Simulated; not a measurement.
# Al(100) / 1 × (1 Ir(100), 1 Al(100)) / Al(100): do interface resistances add?, part 2 of 2

Wanted: transmission through repeats of Al(100) / 1 × (1 Ir(100), 1 Al(100)) / Al(100).

unnamed code; plane-wave DFT, PBE, PAW files; ballistic transport by layer matching (Landauer), zero bias.

So far, transmission per spin nearest the Fermi level: step 2 (with 1 film) 0.761.

### Step 3. With 4 films, k-mesh 13×13×1, bilayers 4

The stack now holds 4 films; the k-mesh follows the cell, and the energies span -0.27 to 0.27 eV.

System of this step: Al(100) / 4 × (1 Ir(100), 1 Al(100)) / Al(100). The cell holds 15 atoms: 11 Al and 4 Ir. Its edges and angles: a = 2.862 Å, b = 2.862 Å, c = 29.242 Å, α = 87.2°, β = 87.2°, γ = 90.0°. It derives from Al and Ir. Regions: lead, 8 atoms (8 Al); films, 7 atoms (4 Ir and 3 Al). The structure is stacked along c, and the current runs across the ab planes.

input.yaml reads:

```yaml
crystal:
  lattice:
    - [2.862347037, 0.0, 0.0]
    - [0.0, 2.862347037, 0.0]
    - [1.4311735185, 1.4311735185, 29.1717264877]
  atoms:
    - { symbol: Al, position: [0.9826545662, 0.9826545662, 0.0346908676] }
    - { symbol: Al, position: [0.4479636987, 0.4479636987, 0.1040726027] }
    - { symbol: Al, position: [0.9132728311, 0.9132728311, 0.1734543378] }
    - { symbol: Al, position: [0.3785819635, 0.3785819635, 0.2428360729] }
    - { symbol: Ir, position: [0.8464364727, 0.8464364727, 0.3071270547] }
    - { symbol: Al, position: [0.3142909818, 0.3142909818, 0.3714180365] }
    - { symbol: Ir, position: [0.7821454909, 0.7821454909, 0.4357090182] }
    - { symbol: Al, position: [0.25, 0.25, 0.5] }
    - { symbol: Ir, position: [0.7178545091, 0.7178545091, 0.5642909818] }
    - { symbol: Al, position: [0.1857090182, 0.1857090182, 0.6285819635] }
    - { symbol: Ir, position: [0.6535635273, 0.6535635273, 0.6928729453] }
    - { symbol: Al, position: [0.1214180365, 0.1214180365, 0.7571639271] }
    - { symbol: Al, position: [0.5867271689, 0.5867271689, 0.8265456622] }
    - { symbol: Al, position: [0.0520363013, 0.0520363013, 0.8959273973] }
    - { symbol: Al, position: [0.5173454338, 0.5173454338, 0.9653091324] }
kpoints:
  mp_grid: { grid: [13, 13, 1] }
hamiltonian:
  xc: pbe
scf:
  occupations: { method: fermi_dirac, width: 0.1 }
output:
  transmission:
    leads: [[0, 1]]
    kmesh: [26, 26]
    e_range: [-0.27, 0.27]
    de: 0.036
  write_potential: true
  write_density: true
  volumetric_format: npy
```

On the command line:

```console
$ dft run input.yaml --threads 4 --pin off --max-ram 8192MiB --backend cpu --events-out ev --progress --plain --runs-dir out
```

Numbers of over 12 decimals in the logs are rounded to 6 here.

Output:

```text
[...]
Crystal: 15 atoms, lattice volume = 239.005 Å³
Basis set: ecut = 420 eV, 4685 PW (Γ)
Bands: 66, of which v1, the nominal top of the filled ones, is band 51 counted from 1 (50 counted from 0)
Symmetry: 4 space group operations
k-points: 49 of 169
[...]
--- Transmission ---
  basis      : 69 plane waves across, 42 finite elements along
  points     : 183, standing for a mesh of 26 x 26
[...]
filled         : 31.6 meV under the level at which it is neutral
    channels       : 1.628698e0 a spin
[...]
slowest decay  : 0.0270 /Å at (0.5000, 0.4615)
  junction   : crystal 0 to crystal 0, 0.70 to 27.85 Å
    transmission   : 6.309757e-1 a spin
[...]
resistance     : 1.0373e-3 Ω µm² beyond half of each lead's own
[key lines of the parts left out:]
SCF converged after 7 iterations
Free energy (F): -53659.342729 eV
Fermi energy:    11.735396 eV
```

The job ended after 3.2 min (4 threads of Arm Neoverse N1, shared host; peak memory 0.97 GiB; 12 min of CPU time).

Numbers from this step:

```
free energy                                                                : -53659.3427 eV
energy at zero smearing                                                    : -53659.2318 eV
Fermi energy                                                               : 11.74 eV
step of the lead's potential                                               : 11.5 meV
estimated errors of the lead's conductance                                 : 0, 5.4, 0.4 % (band edges, k-mesh, distance from neutral)
lead conductance per cell                                                  : 1.613 G₀
conductance of the junction                                                : 5.91e14 S/m²
junction conductance per cell                                              : 0.6247 G₀
estimated errors of the junction's conductance                             : 0.1, 0, 10.9, 6.1, 0 % (energy step, band edges, k-mesh, leads' steps, distance from neutral)
area resistance that the stack adds (contact term taken off, spin by spin) : 1.037 fΩ m²
```

Per spin. Table of transmission, zone mean by energy, zero at the Fermi level:

| energy (eV) | transmission, zone mean |
| --- | --- |
| -0.270 | 0.634 |
| -0.234 | 0.647 |
| -0.198 | 0.651 |
| -0.162 | 0.643 |
| -0.126 | 0.599 |
| -0.090 | 0.607 |
| -0.054 | 0.613 |
| -0.018 | 0.633 |
| 0.018 | 0.631 |
| 0.054 | 0.623 |
| 0.090 | 0.610 |
| 0.126 | 0.614 |
| 0.162 | 0.639 |
| 0.198 | 0.643 |
| 0.234 | 0.654 |
| 0.270 | 0.656 |

The conductance of the junction is 5.9e14 S/m², 18 % under the 7.2e14 S/m² of the last finished run.

### Step 4. With 6 films, k-mesh 13×13×1, bilayers 6

The stack now holds 6 films; the k-mesh follows the cell, and the energies span -0.27 to 0.27 eV.

System of this step: Al(100) / 6 × (1 Ir(100), 1 Al(100)) / Al(100). The cell holds 19 atoms: 13 Al and 6 Ir. Cell: a = 2.862 Å, b = 2.862 Å, c = 36.729 Å, α = 87.8°, β = 87.8°, γ = 90.0°. It derives from Al and Ir. Regions: lead, 8 atoms (8 Al); films, 11 atoms (6 Ir and 5 Al). The structure is stacked along c, and the current runs across the ab planes.

input.yaml reads:

```yaml
crystal:
  lattice:
    - [2.862347037, 0.0, 0.0]
    - [0.0, 2.862347037, 0.0]
    - [1.4311735185, 1.4311735185, 36.6736422315]
  atoms:
    - { symbol: Al, position: [0.9862027271, 0.9862027271, 0.0275945458] }
    - { symbol: Al, position: [0.4586081813, 0.4586081813, 0.0827836374] }
    - { symbol: Al, position: [0.9310136355, 0.9310136355, 0.137972729] }
    - { symbol: Al, position: [0.4034190897, 0.4034190897, 0.1931618206] }
    - { symbol: Ir, position: [0.8778492414, 0.8778492414, 0.2443015171] }
    - { symbol: Al, position: [0.3522793931, 0.3522793931, 0.2954412137] }
    - { symbol: Ir, position: [0.8267095449, 0.8267095449, 0.3465809103] }
    - { symbol: Al, position: [0.3011396966, 0.3011396966, 0.3977206069] }
    - { symbol: Ir, position: [0.7755698483, 0.7755698483, 0.4488603034] }
    - { symbol: Al, position: [0.25, 0.25, 0.5] }
    - { symbol: Ir, position: [0.7244301517, 0.7244301517, 0.5511396966] }
    - { symbol: Al, position: [0.1988603034, 0.1988603034, 0.6022793931] }
    - { symbol: Ir, position: [0.6732904551, 0.6732904551, 0.6534190897] }
    - { symbol: Al, position: [0.1477206069, 0.1477206069, 0.7045587863] }
    - { symbol: Ir, position: [0.6221507586, 0.6221507586, 0.7556984829] }
    - { symbol: Al, position: [0.0965809103, 0.0965809103, 0.8068381794] }
    - { symbol: Al, position: [0.5689863645, 0.5689863645, 0.862027271] }
    - { symbol: Al, position: [0.0413918187, 0.0413918187, 0.9172163626] }
    - { symbol: Al, position: [0.5137972729, 0.5137972729, 0.9724054542] }
kpoints:
  mp_grid: { grid: [13, 13, 1] }
hamiltonian:
  xc: pbe
scf:
  occupations: { method: fermi_dirac, width: 0.1 }
output:
  transmission:
    leads: [[0, 1]]
    kmesh: [26, 26]
    e_range: [-0.27, 0.27]
    de: 0.036
  write_potential: true
  write_density: true
  volumetric_format: npy
```

Output:

```text
[...]
Crystal: 19 atoms, lattice volume = 300.468 Å³
Basis set: ecut = 420 eV, 5863 PW (Γ)
Bands: 90, of which v1, the nominal top of the filled ones, is band 71 counted from 1 (70 counted from 0)
Symmetry: 4 space group operations
k-points: 49 of 169
[...]
--- Transmission ---
  basis      : 69 plane waves across, 52 finite elements along
  points     : 183, standing for a mesh of 26 x 26
[...]
filled         : 30.4 meV under the level at which it is neutral
    channels       : 1.628698e0 a spin
[...]
slowest decay  : 0.0268 /Å at (0.5000, 0.4615)
  junction   : crystal 0 to crystal 0, 0.70 to 35.35 Å
    transmission   : 5.992554e-1 a spin
[...]
resistance     : 1.1026e-3 Ω µm² beyond half of each lead's own
[key lines of the parts left out:]
SCF converged after 8 iterations
Free energy (F): -78607.770346 eV
Fermi energy:    12.478374 eV
```

It took 4.6 min on 4 threads; peak memory 1.4 GiB; 17 min of CPU time.

This step gave:

- free energy: -78607.7703 eV
- energy at zero smearing: -78607.6280 eV
- Fermi energy: 12.48 eV
- step of the lead's potential: 11.2 meV
- estimated errors of the lead's conductance: 0, 5.4, 0.3 % (band edges, k-mesh, distance from neutral)
- lead conductance per cell: 1.614 G₀
- conductance of the junction: 5.69e14 S/m²
- junction conductance per cell: 0.6015 G₀
- estimated errors of the junction's conductance: 0.4, 0.1, 7.9, 8.5, 0.2 % (energy step, band edges, k-mesh, leads' steps, distance from neutral)
- area resistance that the stack adds (contact term taken off, spin by spin): 1.103 fΩ m²

Per spin. Table of transmission, zone mean by energy, zero at the Fermi level:

| energy (eV) | transmission, zone mean |
| --- | --- |
| -0.270 | 0.601 |
| -0.234 | 0.610 |
| -0.198 | 0.623 |
| -0.162 | 0.624 |
| -0.126 | 0.606 |
| -0.090 | 0.590 |
| -0.054 | 0.591 |
| -0.018 | 0.610 |
| 0.018 | 0.599 |
| 0.054 | 0.601 |
| 0.090 | 0.596 |
| 0.126 | 0.599 |
| 0.162 | 0.616 |
| 0.198 | 0.632 |
| 0.234 | 0.616 |
| 0.270 | 0.622 |

The conductance of the junction is 5.7e14 S/m², 3.7 % under the 5.9e14 S/m² of the last finished run, within the error estimates, leads' steps apart, of 11 and 7.9 %.

### Step 5. With 8 films, k-mesh 13×13×1, bilayers 8

The stack now holds 8 films; the k-mesh follows the cell, and the energies span -0.27 to 0.27 eV.

System of this step: Al(100) / 8 × (1 Ir(100), 1 Al(100)) / Al(100). The cell holds 23 atoms: 15 Al and 8 Ir. Cell: a = 2.862 Å, b = 2.862 Å, c = 44.222 Å, α = 88.1°, β = 88.1°, γ = 90.0°. It derives from Al and Ir. Regions: lead, 8 atoms (8 Al); films, 15 atoms (8 Ir and 7 Al). The structure is stacked along c, and the current runs across the ab planes.

input.yaml reads:

```yaml
crystal:
  lattice:
    - [2.862347037, 0.0, 0.0]
    - [0.0, 2.862347037, 0.0]
    - [1.4311735185, 1.4311735185, 44.1755579754]
  atoms:
    - { symbol: Al, position: [0.988545787, 0.988545787, 0.022908426] }
    - { symbol: Al, position: [0.465637361, 0.465637361, 0.0687252779] }
    - { symbol: Al, position: [0.9427289351, 0.9427289351, 0.1145421299] }
    - { symbol: Al, position: [0.4198205091, 0.4198205091, 0.1603589819] }
    - { symbol: Ir, position: [0.8985929454, 0.8985929454, 0.2028141091] }
    - { symbol: Al, position: [0.3773653818, 0.3773653818, 0.2452692364] }
    - { symbol: Ir, position: [0.8561378182, 0.8561378182, 0.2877243637] }
    - { symbol: Al, position: [0.3349102545, 0.3349102545, 0.3301794909] }
    - { symbol: Ir, position: [0.8136826909, 0.8136826909, 0.3726346182] }
    - { symbol: Al, position: [0.2924551273, 0.2924551273, 0.4150897455] }
    - { symbol: Ir, position: [0.7712275636, 0.7712275636, 0.4575448727] }
    - { symbol: Al, position: [0.25, 0.25, 0.5] }
    - { symbol: Ir, position: [0.7287724364, 0.7287724364, 0.5424551273] }
    - { symbol: Al, position: [0.2075448727, 0.2075448727, 0.5849102545] }
    - { symbol: Ir, position: [0.6863173091, 0.6863173091, 0.6273653818] }
    - { symbol: Al, position: [0.1650897455, 0.1650897455, 0.6698205091] }
    - { symbol: Ir, position: [0.6438621818, 0.6438621818, 0.7122756363] }
    - { symbol: Al, position: [0.1226346182, 0.1226346182, 0.7547307636] }
    - { symbol: Ir, position: [0.6014070546, 0.6014070546, 0.7971858909] }
    - { symbol: Al, position: [0.0801794909, 0.0801794909, 0.8396410181] }
    - { symbol: Al, position: [0.5572710649, 0.5572710649, 0.8854578701] }
    - { symbol: Al, position: [0.034362639, 0.034362639, 0.9312747221] }
    - { symbol: Al, position: [0.511454213, 0.511454213, 0.977091574] }
kpoints:
  mp_grid: { grid: [13, 13, 1] }
hamiltonian:
  xc: pbe
scf:
  occupations: { method: fermi_dirac, width: 0.1 }
output:
  transmission:
    leads: [[0, 1]]
    kmesh: [26, 26]
    e_range: [-0.27, 0.27]
    de: 0.036
  write_potential: true
  write_density: true
  volumetric_format: npy
```

Output:

```text
[...]
Crystal: 23 atoms, lattice volume = 361.932 Å³
Basis set: ecut = 420 eV, 7087 PW (Γ)
Bands: 114, of which v1, the nominal top of the filled ones, is band 91 counted from 1 (90 counted from 0)
Symmetry: 4 space group operations
k-points: 49 of 169
[...]
--- Transmission ---
  basis      : 69 plane waves across, 65 finite elements along
  points     : 183, standing for a mesh of 26 x 26
[...]
filled         : 32.3 meV under the level at which it is neutral
    channels       : 1.628698e0 a spin
[...]
slowest decay  : 0.0270 /Å at (0.5000, 0.4615)
  junction   : crystal 0 to crystal 0, 0.70 to 42.85 Å
    transmission   : 6.253917e-1 a spin
[...]
resistance     : 1.0735e-3 Ω µm² beyond half of each lead's own
[key lines of the parts left out:]
SCF converged after 8 iterations
Free energy (F): -103556.197964 eV
Fermi energy:    12.965076 eV
```

Wall time 5.5 min (4 threads); peak memory 1.9 GiB.

Numbers from this step:

```
free energy                                                                : -103556.1980 eV
energy at zero smearing                                                    : -103556.0236 eV
Fermi energy                                                               : 12.97 eV
estimated errors of the lead's conductance                                 : 0, 5.3, 0.4 % (band edges, k-mesh, distance from neutral)
lead conductance per cell                                                  : 1.613 G₀
conductance of the junction                                                : 5.78e14 S/m²
junction conductance per cell                                              : 0.6116 G₀
estimated errors of the junction's conductance                             : 0.8, 0.1, 8.6, 10.1, 0.2 % (energy step, band edges, k-mesh, leads' steps, distance from neutral)
area resistance that the stack adds (contact term taken off, spin by spin) : 1.074 fΩ m²
```

Per spin. The transmission, zone mean by energy, zero at the Fermi level:

| energy (eV) | transmission, zone mean |
| --- | --- |
| -0.270 | 0.599 |
| -0.234 | 0.590 |
| -0.198 | 0.615 |
| -0.162 | 0.629 |
| -0.126 | 0.585 |
| -0.090 | 0.575 |
| -0.054 | 0.593 |
| -0.018 | 0.621 |
| 0.018 | 0.625 |
| 0.054 | 0.608 |
| 0.090 | 0.592 |
| 0.126 | 0.575 |
| 0.162 | 0.624 |
| 0.198 | 0.639 |
| 0.234 | 0.634 |
| 0.270 | 0.620 |

The conductance of the junction is 5.8e14 S/m², 1.7 % over the 5.7e14 S/m² of the last finished run, within the error estimates, leads' steps apart, of 7.9 and 8.6 %. The estimate from the leads' steps, 10 %, is larger still.

### Step 6. The ladder

Times are for 4 threads of Arm Neoverse N1, shared host. The runs compared:

| no. | bilayers | area resistance that the stack adds (contact term taken off, spin by spin) (fΩ m²) | conductance of the junction (S/m²) | time | memory (GiB) |
| --- | --- | --- | --- | --- | --- |
| 1 | 1 | 0.7269 | 7.24e14 | 4.6 min | 0.72 |
| 2 | 4 | 1.037 | 5.91e14 | 3.2 min | 0.97 |
| 3 | 6 | 1.103 | 5.69e14 | 4.6 min | 1.4 |
| 4 | 8 | 1.074 | 5.78e14 | 5.5 min | 1.9 |

### Step 7. Results

| Quantity | Value |
| --- | --- |
| area resistance, 1 film | 0.727 fΩ m² |
| area resistance, 4 films | 1.04 fΩ m² |
| area resistance, 6 films | 1.10 fΩ m² |
| area resistance, 8 films | 1.07 fΩ m² |

In words: The stack adds 0.73 fΩ m² with 1 film and 1.1 fΩ m² with 8. From 4 films on no step exceeds the two runs' error estimates together, so further interfaces add little that these runs resolve. Atoms sit on ideal sites and aren't relaxed. Spin-orbit coupling is left out, which matters for Ir. The program's error estimates for the conductances, leads' steps apart, run from 7.3 to 11 %. Ir(100) is stretched by 5.4 % in plane to fit Al(100), at its own atomic volume.

[Logs are printed without paths, hosts, clocks, repeated set-up lines and the standing remarks that a program may print on its own settings, such as how far it seeks lower states.]

[Hosts, paths, dates, database ids (printed as entryN), source tags and the programs' standing remarks are cut or masked in the printed files.]
